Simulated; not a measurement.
# Calculated records

## GeBMo3 (Mo3GeB antiperovskite): lattice stability ahead of a resistivity run

It takes space group Pm-3m (No. 221, cubic). The conventional cell has a = 4.184 Å, b = 4.184 Å, c = 4.184 Å, α = 90.00°, β = 90.00°, γ = 90.00°. Ge has 12 Mo at 2.96 Å nearest. Nearest to Mo lie 2 B at 2.09 Å and 8 Mo at 2.96 Å and 4 Ge at 2.96 Å. B has 6 Mo at 2.09 Å nearest. Farther neighbours are not listed.

```yaml
method: DFT PBE, scalar-relativistic, plane waves, PAW; PAW set soft_1
program: unnamed code
settings_of_one_run: cutoff 420 eV, 6×6×6 k-mesh, Methfessel-Paxton occupations, smearing width 0.2 eV, 2×2×2 q-mesh, PAW set soft 1
cost: 4 runs, 5.5 min in all on 4 threads of Arm Neoverse N1, shared host (the runs of this entry)
notes: The structure was built from a prototype and need not be the compound’s stable phase. The program’s warnings: vibrations at or below zero. The structure is a hand-built model. The structure was built by hand as an ordered model, and its stability against other phases was not tested.
phonon_run_of_the_rows_without_a_label_of_their_own: PBE, q 2×2×2, k 6×6×6
softest_mode_on_the_q_mesh: -94.6 cm⁻¹ at q = (0.5, 0.5, 0.5)
highest_frequency_solved_or_plainly_interpolated: 743 cm⁻¹
```

The lattice is dynamically unstable at this level: a mode at q = (0.5, 0.5, 0.5) is imaginary, 94.6i cm⁻¹, so no harmonic coupling constant or resistivity is defined for this structure. These meshes are coarse, and single modes of a metal can move by tens of cm⁻¹ with the k mesh. The phonon runs are not spin-polarised.

[Logs are printed without paths, hosts, clocks, repeated set-up lines and the standing remarks that a program may print on its own settings, such as how far it seeks lower states.]

[Hosts, paths, dates, database ids (printed as entryN), source tags and the programs' standing remarks are cut or masked in the printed files.]
